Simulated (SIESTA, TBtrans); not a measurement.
# 1 layer of Rh in Ag(111), on the host's in-plane sites: electron transport, first of a series, part 2 of 3

How does the conductance change along a series of junctions, the first being 1 layer of Rh in Ag(111), on the host's in-plane sites? The current runs along the third cell vector; the first and last atoms are layers of the leads.

SIESTA 5.4.2 and TBtrans 5.4.2; PBE, numerical atomic orbitals (DZP), PseudoDojo norm-conserving files converted to PSML; Green functions with half-infinite leads (the session's first sound run).

So far. Step 2 (One principal layer of the lead): SIESTA lists orbital radii in bohr. The longest on the lead's atoms, 6.90 bohr, is 3.65 Å, so two such orbitals overlap up to 7.30 Å; the nearest atoms of layers two apart are 9.73 Å apart. The projectors of the pseudopotentials let the Hamiltonian reach a little farther than the overlap. Step 3 (Self-consistent junction, 0 V, 15 atoms, case layers 1): This run is periodic; the leads' self-energies come in only at the next step.

## 4. T(E) at 0 V, 15 atoms, case layers 1

This step: PBE, numerical atomic orbitals (DZP), PseudoDojo norm-conserving files converted to PSML; Hamiltonian of the periodic cell between leads' self-energies (TBtrans 5.4.2).

With the Hamiltonian fixed, the transmission follows on an energy grid along the real axis; no further self-consistency is needed.

TBT.fdf reads:

```
TS.Voltage 0 eV
TBT.HS DEV.TSHS
%block TBT.k
  18 0 0 0.0
  0 18 0 0.0
  0 0 1 0.0
%endblock TBT.k
%block TBT.Contour.line
  from -1.02 eV to 1.02 eV
  delta 0.04 eV
  method mid-rule
%endblock TBT.Contour.line
TBT.T.Bulk true
TBT.DOS.Gf true
TBT.T.Eig 0
TBT.Elecs.Eta 0.0001 eV
%include DEV.fdf
```

Command:

```bash
OMP_NUM_THREADS=1 mpirun -n 4 tbtrans TBT.fdf > s0.tbt0.out
```

What it wrote:

```text
[set-up: chosen lines alone; mixer, timer, moment and ruler lines and repeats of a warning are left out throughout]
                           *  WELCOME TO TBtrans  *
reinit: Reading from file TBT.fdf
reinit: System Label: DEV
tbt: Number of transport k-points = 164
tbt: Electronic temperature (reference)             =  300.0000 K
tbt: No applied bias
tbt:           >> Electrodes <<
tbt: >> Left
tbt:   Chemical shift                               =    0.000000 eV
tbt:   Electronic temperature                       =  300.000000 K
tbt:   Electrode self-energy imaginary Eta          =  0.1000E-03 eV
tbt: >> Right
tbt:   Chemical shift                               =    0.000000 eV
tbt:   Electronic temperature                       =  300.000000 K
tbt:   Electrode self-energy imaginary Eta          =  0.1000E-03 eV
ts:              >> TBtrans contour <<
 Left principal cell is perfect!
 Right principal cell is perfect!
Region (9): [A]-device
  [ 4 -- 12 ]
  [ 1 -- 3 ]
  [ 4 -- 6 ]
  [ 13 -- 15 ]
  [ 10 -- 12 ]
Region (4): [TRI] device region
tbt: [memory] sum of electrode and sparse: 4.989 MB
tbt: Estimated file size of DEV.TBT.nc: 9.199 MB
[...]
Currents (ensure entire Fermi function window):
Left -> Right, V [V] / I [A]:  0.00000     V /  0.00000     A
Left -> Right, V [V] / P [W]:  0.00000     V /  0.00000     W
```

It took 56 s on 4 MPI ranks of Arm Neoverse V1, shared host; peak memory 0.18 GiB.

This step gave:

* transmission at the Fermi level: 0.6665
* open channels of the lead: 0.8053
* conductance: 0.6323 G₀
* conductance per area: 6.57e14 S/m²

One spin. The transmission by energy, zero at the Fermi level:

energy (eV), transmission and a bar from the least value:
```
   -1.000      0.483 ####
   -0.960      0.491 #####
   -0.880      0.498 ######
   -0.840      0.498 ######
   -0.800      0.496 ######
   -0.720      0.490 #####
   -0.680      0.478 ###
   -0.640      0.489 #####
   -0.560      0.480 ####
   -0.520      0.472 ##
   -0.440      0.455 
   -0.400      0.463 #
   -0.360      0.497 ######
   -0.280      0.515 #########
   -0.240      0.528 ##########
   -0.200      0.530 ###########
   -0.120      0.554 ##############
   -0.080      0.576 #################
   -0.040      0.613 ######################
    0.000      0.667 ##############################
    0.040      0.639 ##########################
    0.080      0.600 #####################
    0.120      0.603 #####################
    0.200      0.620 #######################
    0.240      0.629 #########################
    0.280      0.633 #########################
    0.360      0.627 ########################
    0.400      0.614 #######################
    0.440      0.595 ####################
    0.520      0.554 ##############
    0.560      0.553 ##############
    0.640      0.592 ###################
    0.680      0.607 ######################
    0.720      0.615 #######################
    0.800      0.620 #######################
    0.840      0.617 #######################
    0.880      0.613 ######################
    0.960      0.602 #####################
    1.000      0.598 ####################
```

At the mean Fermi level; k in fractions of b1, b2. Transmission by k, the first 40 of 164 rows:

```csv
k1,k2,weight,t
-0.4444,2.16e-17,0.006173,0.9957
-0.3889,2.33e-17,0.006173,0.9097
-0.3333,1.79e-17,0.006173,0.9598
-0.2778,2.32e-17,0.006173,0.9434
-0.2222,1.08e-17,0.006173,0.8708
-0.1667,8.97e-18,0.006173,0.717
-0.1111,5.39e-18,0.006173,0.4375
-0.05556,2.70e-18,0.006173,3.26e-8
0,0,0.003086,3.30e-8
0.5,-1.28e-17,0.003086,0.8036
-0.4444,0.05556,0.006173,0.948
-0.3889,0.05556,0.006173,0.9229
-0.3333,0.05556,0.006173,0.9314
-0.2778,0.05556,0.006173,0.944
-0.2222,0.05556,0.006173,0.9888
-0.1667,0.05556,0.006173,0.9876
-0.1111,0.05556,0.006173,0.9918
-0.05556,0.05556,0.006173,0.9492
0,0.05556,0.006173,3.26e-8
0.05556,0.05556,0.006173,3.26e-8
0.1111,0.05556,0.006173,0.9528
0.1667,0.05556,0.006173,0.9917
0.2222,0.05556,0.006173,0.9875
0.2778,0.05556,0.006173,0.9888
0.3333,0.05556,0.006173,0.9442
0.3889,0.05556,0.006173,0.9314
0.4444,0.05556,0.006173,0.9224
0.5,0.05556,0.006173,0.9479
-0.4444,0.1111,0.006173,1.33e-11
-0.3889,0.1111,0.006173,0.001814
-0.3333,0.1111,0.006173,0.7796
-0.2778,0.1111,0.006173,0.9471
-0.2222,0.1111,0.006173,0.9309
-0.1667,0.1111,0.006173,0.9908
-0.1111,0.1111,0.006173,0.9855
-0.05556,0.1111,0.006173,0.9918
0,0.1111,0.006173,0.4375
0.05556,0.1111,0.006173,0.9528
0.1111,0.1111,0.006173,0.4375
0.1667,0.1111,0.006173,0.9917
```

Mulliken DOS an atom, one spin over height of the atomic layer and energy from the Fermi level.

Ten even steps from '_' (0.08 states/eV) to '@' (1.21 states/eV), each cell a mean:
```
______::__________
______..__________
______..______..__
______::______....
______--__________
______==__________
______--__________
______::__________
______::__________
______++__________
______@@__________
______@@__________
______%%__________
______@@__________
______%%__________
______##__________
______**__________
______++__________
______--__________
______::__________
______--__________
______==__________
```
Columns: height of the atomic layer (Å) from 8.39 to 27.0 (not evenly spaced); rows upwards: energy from the Fermi level (eV) from -1 to 1.

One spin. Open channels of the lead against energy, zero at the Fermi level:

```csv
energy (eV),open channels of the lead
-1.000,0.670
-0.960,0.670
-0.880,0.670
-0.840,0.670
-0.800,0.670
-0.720,0.670
-0.680,0.670
-0.640,0.670
-0.560,0.670
-0.520,0.707
-0.440,0.744
-0.400,0.781
-0.360,0.781
-0.280,0.818
-0.240,0.824
-0.200,0.824
-0.120,0.824
-0.080,0.824
-0.040,0.824
0.000,0.805
0.040,0.805
0.080,0.805
0.120,0.805
0.200,0.805
0.240,0.805
0.280,0.805
0.360,0.805
0.400,0.805
0.440,0.805
0.520,0.805
0.560,0.805
0.640,0.842
0.680,0.879
0.720,0.879
0.800,0.879
0.840,0.879
0.880,0.879
0.960,0.879
1.000,0.879
```

One spin; device region. Density of states, device against energy, zero at the Fermi level; read off at these points:

energy (eV), density of states, device (states/eV) and a bar from the least value:
```
   -1.000       1.38 #####
   -0.920       1.30 ####
   -0.800       1.09 
   -0.720       1.11 
   -0.600       1.40 ######
   -0.520       1.79 #############
   -0.440       1.87 ###############
   -0.320       2.30 #######################
   -0.280       2.40 ########################
   -0.240       2.39 ########################
   -0.160       2.11 ###################
   -0.040       2.15 ####################
    0.000       2.70 ##############################
    0.040       1.66 ###########
    0.080       2.44 #########################
    0.160       1.45 #######
    0.240       1.22 ##
    0.320       1.14 #
    0.440       1.33 #####
    0.480       1.52 ########
    0.520       1.49 ########
    0.600       1.36 #####
    0.720       1.53 ########
    0.800       1.47 #######
    0.920       1.39 ######
    1.000       1.36 #####
```

The conductance is 0.632 G0. By hand: With G0 = 2e²/h = 77.48 µS, G = 0.632 × 77.48 µS = 49.0 µS, a resistance of 20.4 kΩ a cell. Per area that is a resistance of 0.00152 Ω µm², or 0.336 fΩ m² once the contact resistance of the lead's 0.8113 channels (thermal mean) is taken off.

## 5. Self-consistent junction, 0 V, 15 atoms, case layers 2

This step: PBE, numerical atomic orbitals (DZP), PseudoDojo norm-conserving files converted to PSML; periodic run of the junction (SIESTA 5.4.2).

System of this step: 2 layers of Rh in Ag(111), on the host's in-plane sites. The cell holds 15 atoms: 13 Ag and 2 Rh. Cell: a = 2.934 Å, b = 2.934 Å, c = 34.915 Å, α = 90.0°, β = 90.0°, γ = 60.0°. Regions: left electrode layer, 3 atoms (3 Ag); scattering region, 9 atoms (7 Ag and 2 Rh); right electrode layer, 3 atoms (3 Ag). The structure's axis is c.

Changed here: layers 2.

DEV.fdf reads:

```
SystemLabel DEV
NumberOfAtoms 15
NumberOfSpecies 2
%block ChemicalSpeciesLabel
  1 47 Ag
  2 45 Rh
%endblock ChemicalSpeciesLabel
LatticeConstant 1.0 Ang
%block LatticeVectors
  2.934493 0.000000 0.000000
  1.467247 2.541346 0.000000
  0.000000 0.000000 34.914820
%endblock LatticeVectors
AtomicCoordinatesFormat Ang
%block AtomicCoordinatesAndAtomicSpecies
  0.000000 0.000000 1.198002 1
  1.467247 0.847115 3.594005 1
  2.934493 1.694230 5.990009 1
  0.000000 0.000000 8.386013 1
  1.467247 0.847115 10.782016 1
  2.934493 1.694230 13.178020 1
  0.000000 0.000000 15.317715 2
  1.467247 0.847115 17.201102 2
  2.934493 1.694230 19.340797 1
  0.000000 0.000000 21.736801 1
  1.467247 0.847115 24.132804 1
  2.934493 1.694230 26.528808 1
  0.000000 0.000000 28.924811 1
  1.467247 0.847115 31.320815 1
  2.934493 1.694230 33.716819 1
%endblock AtomicCoordinatesAndAtomicSpecies
XC.Functional GGA
XC.Authors PBE
PAO.BasisSize DZP
PAO.EnergyShift 0.01 Ry
PAO.SplitNorm 0.15
Mesh.Cutoff 300 Ry
ElectronicTemperature 300 K
Spin non-polarized
MaxSCFIterations 200
SCF.MustConverge true
SCF.DM.Tolerance 0.0001
SCF.H.Tolerance 0.001 eV
SCF.Mixer.Method Pulay
SCF.Mixer.Weight 0.05
SCF.Mixer.History 10
WriteMullikenPop 1
%block kgrid.MonkhorstPack
  10 0 0 0.0
  0 10 0 0.0
  0 0 2 0.0
%endblock kgrid.MonkhorstPack
%block TS.Elecs
  Left
  Right
%endblock TS.Elecs
%block TS.Elec.Left
  HS ELEC.TSHS
  DM-init bulk
  chemical-potential Left
  semi-inf-direction -A3
  electrode-position 1
  bulk true
  Eta 0.0001 eV
  Out-of-core true
  tbt.Out-of-core false
%endblock TS.Elec.Left
%block TS.Elec.Right
  HS ELEC.TSHS
  DM-init bulk
  chemical-potential Right
  semi-inf-direction +A3
  electrode-position end -1
  bulk true
  Eta 0.0001 eV
  Out-of-core true
  tbt.Out-of-core false
%endblock TS.Elec.Right
%block TS.ChemPots
  Left
  Right
%endblock TS.ChemPots
%block TS.ChemPot.Left
  mu V/2
  contour.eq
    begin
      C-Left
      T-Left
    end
%endblock TS.ChemPot.Left
%block TS.Contour.C-Left
  part circle
  from -110.0 eV + V/2 to -10 kT + V/2
  points 40
  method g-legendre
%endblock TS.Contour.C-Left
%block TS.Contour.T-Left
  part tail
  from prev to inf
  points 10
  method g-fermi
%endblock TS.Contour.T-Left
%block TS.ChemPot.Right
  mu -V/2
  contour.eq
    begin
      C-Right
      T-Right
    end
%endblock TS.ChemPot.Right
%block TS.Contour.C-Right
  part circle
  from -110.0 eV - V/2 to -10 kT - V/2
  points 40
  method g-legendre
%endblock TS.Contour.C-Right
%block TS.Contour.T-Right
  part tail
  from prev to inf
  points 10
  method g-fermi
%endblock TS.Contour.T-Right
TS.Elecs.Neglect.Principal true
TS.Contours.Eq.Pole 2.5 eV
%block TS.Contours.nEq
  neq
%endblock TS.Contours.nEq
%block TS.Contour.nEq.neq
  part line
  from -|V|/2 - 5 kT to |V|/2 + 5 kT
  delta 0.02 eV
  method mid-rule
%endblock TS.Contour.nEq.neq
Diag.ParallelOverK true
SaveElectrostaticPotential true
DM.UseSaveDM true
SolutionMethod diagon
TS.HS.Save true
```

Command:

```bash
OMP_NUM_THREADS=1 mpirun -n 4 siesta DEV.fdf > s1.scf0.out
```

What it wrote:

```text
[...]
initatomlists: Number of atoms, orbitals, and projectors:     15   285   270
siesta: k-grid: Number of k-points = 116
Attempting to read DM from file... Failed...
InitMesh: MESH = 30 x 30 x 384 = 345600
[...]
iscf     Eharris(eV)        E_KS(eV)     FreeEng(eV)     dDmax    Ef(eV) dHmax(eV)
[...]
scf:   22   -61202.956669   -61202.956650   -61202.976536  0.000521 -2.297664  0.019113
   scf:   23   -61202.956655   -61202.956655   -61202.976540  0.000260 -2.297873  0.005677
   scf:   24   -61202.956657   -61202.956656   -61202.976541  0.000219 -2.297613  0.004421
   scf:   25   -61202.956658   -61202.956657   -61202.976542  0.000019 -2.297600  0.000958
[...]
SCF Convergence by DM+H criterion
max |DM_out - DM_in|         :     0.0000186109
max |H_out - H_in|      (eV) :     0.0009577352
SCF cycle converged after 25 iterations
siesta:         Total =  -61202.956657
siesta:         Fermi =      -2.297600
Job completed
```

Elapsed: 97 s, on 4 MPI ranks; peak memory 0.93 GiB.

Counted from each run's Fermi level, the end layer's on-site energies lie 0.012 eV from those of the bulk electrode, a small step on average.

## 6. T(E) at 0 V, 15 atoms, case layers 2

This step: PBE, numerical atomic orbitals (DZP), PseudoDojo norm-conserving files converted to PSML; Hamiltonian of the periodic cell between leads' self-energies (TBtrans 5.4.2).

TBT.fdf is that of step 4.

Command:

```bash
OMP_NUM_THREADS=1 mpirun -n 4 tbtrans TBT.fdf > s1.tbt0.out
```

What it wrote:

```text
[set-up: chosen lines alone; mixer, timer, moment and ruler lines and repeats of a warning are left out throughout]
                           *  WELCOME TO TBtrans  *
reinit: Reading from file TBT.fdf
reinit: System Label: DEV
tbt: Number of transport k-points = 164
tbt: Electronic temperature (reference)             =  300.0000 K
tbt: No applied bias
tbt:           >> Electrodes <<
tbt: >> Left
tbt:   Chemical shift                               =    0.000000 eV
tbt:   Electronic temperature                       =  300.000000 K
[...]
tbt:   Electronic temperature                       =  300.000000 K
tbt:   Electrode self-energy imaginary Eta          =  0.1000E-03 eV
ts:              >> TBtrans contour <<
 Left principal cell is perfect!
 Right principal cell is perfect!
Region (9): [A]-device
  [ 4 -- 12 ]
  [ 1 -- 3 ]
  [ 4 -- 6 ]
  [ 13 -- 15 ]
  [ 10 -- 12 ]
Region (4): [TRI] device region
tbt: [memory] sum of electrode and sparse: 5.071 MB
tbt: Estimated file size of DEV.TBT.nc: 9.199 MB
[...]
Currents (ensure entire Fermi function window):
Left -> Right, V [V] / I [A]:  0.00000     V /  0.00000     A
Left -> Right, V [V] / P [W]:  0.00000     V /  0.00000     W
```

Run time: 55 s. Hardware: 4 MPI ranks; peak memory 0.19 GiB.

One spin. Transmission against energy, zero at the Fermi level:

```csv
energy (eV),transmission
-1.000,0.489
-0.920,0.546
-0.880,0.563
-0.800,0.573
-0.720,0.577
-0.640,0.560
-0.600,0.555
-0.520,0.547
-0.440,0.555
-0.360,0.571
-0.320,0.560
-0.240,0.556
-0.160,0.575
-0.120,0.576
-0.040,0.537
0.000,0.531
0.040,0.537
0.120,0.448
0.160,0.411
0.240,0.362
0.320,0.338
0.360,0.331
0.440,0.349
0.520,0.457
0.600,0.528
0.640,0.551
0.720,0.587
0.800,0.609
0.880,0.618
0.920,0.623
1.000,0.635
```

The conductance is 0.531 G0, 16 % under that of the case layers 1. Per area that is a resistance of 0.00181 Ω µm², or 0.625 fΩ m² once the contact resistance of the lead's 0.8113 channels (thermal mean) is taken off.

## 7. Self-consistent junction, 0 V, 15 atoms, case layers 3

This step: PBE, numerical atomic orbitals (DZP), PseudoDojo norm-conserving files converted to PSML; periodic run of the junction (SIESTA 5.4.2).

System of this step: 3 layers of Rh in Ag(111), on the host's in-plane sites. The cell holds 15 atoms: 12 Ag and 3 Rh. Its edges and angles: a = 2.934 Å, b = 2.934 Å, c = 34.402 Å, α = 90.0°, β = 90.0°, γ = 60.0°. Regions: left electrode layer, 3 atoms (3 Ag); scattering region, 9 atoms (6 Ag and 3 Rh); right electrode layer, 3 atoms (3 Ag). The structure's axis is c.

Changed here: layers 3.

DEV.fdf: that of step 5 with these lines changed.

```diff
@@ -11,3 +11,3 @@
   1.467247 2.541346 0.000000
-  0.000000 0.000000 34.914820
+  0.000000 0.000000 34.402204
 %endblock LatticeVectors
@@ -23,9 +23,9 @@
   1.467247 0.847115 17.201102 2
-  2.934493 1.694230 19.340797 1
-  0.000000 0.000000 21.736801 1
-  1.467247 0.847115 24.132804 1
-  2.934493 1.694230 26.528808 1
-  0.000000 0.000000 28.924811 1
-  1.467247 0.847115 31.320815 1
-  2.934493 1.694230 33.716819 1
+  2.934493 1.694230 19.084488 2
+  0.000000 0.000000 21.224184 1
+  1.467247 0.847115 23.620187 1
+  2.934493 1.694230 26.016191 1
+  0.000000 0.000000 28.412194 1
+  1.467247 0.847115 30.808198 1
+  2.934493 1.694230 33.204202 1
 %endblock AtomicCoordinatesAndAtomicSpecies
```

Command:

```bash
OMP_NUM_THREADS=1 mpirun -n 4 siesta DEV.fdf > s2.scf0.out
```

What it wrote:

```text
[...]
initatomlists: Number of atoms, orbitals, and projectors:     15   285   270
siesta: k-grid: Number of k-points = 116
Attempting to read DM from file... Failed...
InitMesh: MESH = 30 x 30 x 360 = 324000
[...]
iscf     Eharris(eV)        E_KS(eV)     FreeEng(eV)     dDmax    Ef(eV) dHmax(eV)
[...]
scf:   26   -60175.929627   -60175.929625   -60175.959613  0.000042 -2.358876  0.001743
   scf:   27   -60175.929628   -60175.929627   -60175.959613  0.000137 -2.359119  0.002993
   scf:   28   -60175.929629   -60175.929628   -60175.959614  0.000044 -2.359051  0.001102
   scf:   29   -60175.929636   -60175.929632   -60175.959614  0.000093 -2.359004  0.000585
[...]
SCF Convergence by DM+H criterion
max |DM_out - DM_in|         :     0.0000930487
max |H_out - H_in|      (eV) :     0.0005849932
SCF cycle converged after 29 iterations
siesta:         Total =  -60175.929632
siesta:         Fermi =      -2.359004
Job completed
```

Wall time 1.9 min (4 MPI ranks); peak memory 0.92 GiB.

Counted from each run's Fermi level, the end layer's on-site energies lie 0.0083 eV from those of the bulk electrode, a small step on average. The largest force on an atom between the electrode layers is 1.4 eV/Å, so this geometry lies well off its minimum at this level.

## 8. Transmission at zero bias, 15 atoms, case layers 3

This step: PBE, numerical atomic orbitals (DZP), PseudoDojo norm-conserving files converted to PSML; Hamiltonian of the periodic cell between leads' self-energies (TBtrans 5.4.2).

TBT.fdf is that of step 6.

Command:

```bash
OMP_NUM_THREADS=1 mpirun -n 4 tbtrans TBT.fdf > s2.tbt0.out
```

What it wrote:

```text
[set-up: chosen lines alone; mixer, timer, moment and ruler lines and repeats of a warning are left out throughout]
                           *  WELCOME TO TBtrans  *
reinit: Reading from file TBT.fdf
reinit: System Label: DEV
tbt: Number of transport k-points = 164
tbt: Electronic temperature (reference)             =  300.0000 K
tbt: No applied bias
tbt:           >> Electrodes <<
tbt: >> Left
tbt:   Chemical shift                               =    0.000000 eV
tbt:   Electronic temperature                       =  300.000000 K
[...]
tbt:   Electronic temperature                       =  300.000000 K
tbt:   Electrode self-energy imaginary Eta          =  0.1000E-03 eV
ts:              >> TBtrans contour <<
 Left principal cell is perfect!
 Right principal cell is perfect!
Region (9): [A]-device
  [ 4 -- 12 ]
  [ 1 -- 3 ]
  [ 4 -- 6 ]
  [ 13 -- 15 ]
  [ 10 -- 12 ]
Region (4): [TRI] device region
tbt: [memory] sum of electrode and sparse: 5.140 MB
tbt: Estimated file size of DEV.TBT.nc: 9.199 MB
[...]
Currents (ensure entire Fermi function window):
Left -> Right, V [V] / I [A]:  0.00000     V /  0.00000     A
Left -> Right, V [V] / P [W]:  0.00000     V /  0.00000     W
```

Run time: 56 s. Hardware: 4 MPI ranks; peak memory 0.22 GiB.

One spin. The transmission by energy, zero at the Fermi level:

energy (eV), transmission and a bar from the least value:
```
   -1.000      0.459 ##
   -0.960      0.480 #####
   -0.920      0.459 ##
   -0.880      0.454 ##
   -0.800      0.454 ##
   -0.720      0.449 #
   -0.640      0.440 
   -0.600      0.439 
   -0.520      0.455 ##
   -0.480      0.485 ######
   -0.440      0.465 ###
   -0.360      0.493 #######
   -0.320      0.528 ###########
   -0.240      0.576 #################
   -0.160      0.615 ######################
   -0.120      0.639 #########################
   -0.040      0.678 ##############################
    0.000      0.661 ############################
    0.040      0.662 ############################
    0.120      0.635 #########################
    0.160      0.599 ####################
    0.240      0.594 ###################
    0.320      0.572 #################
    0.360      0.613 ######################
    0.400      0.656 ###########################
    0.440      0.596 ####################
    0.520      0.551 ##############
    0.600      0.520 ##########
    0.640      0.516 ##########
    0.720      0.560 ###############
    0.800      0.537 ############
    0.880      0.526 ###########
    0.920      0.532 ############
    1.000      0.553 ##############
```

The conductance is 0.660 G0, 4.4 % over that of the case layers 1. Per area that is a resistance of 0.00146 Ω µm², or 0.272 fΩ m² once the contact resistance of the lead's 0.8113 channels (thermal mean) is taken off.

(Part 2 of 3 ends here.)

[Logs are printed without paths, hosts, clocks, repeated set-up lines and the standing remarks that a program may print on its own settings, such as how far it seeks lower states.]

[Hosts, paths, dates, database ids (printed as entryN), source tags and the programs' standing remarks are cut or masked in the printed files.]

[The hand estimate by Mott's formula is printed only where it lies within 25 % of the full integral.]
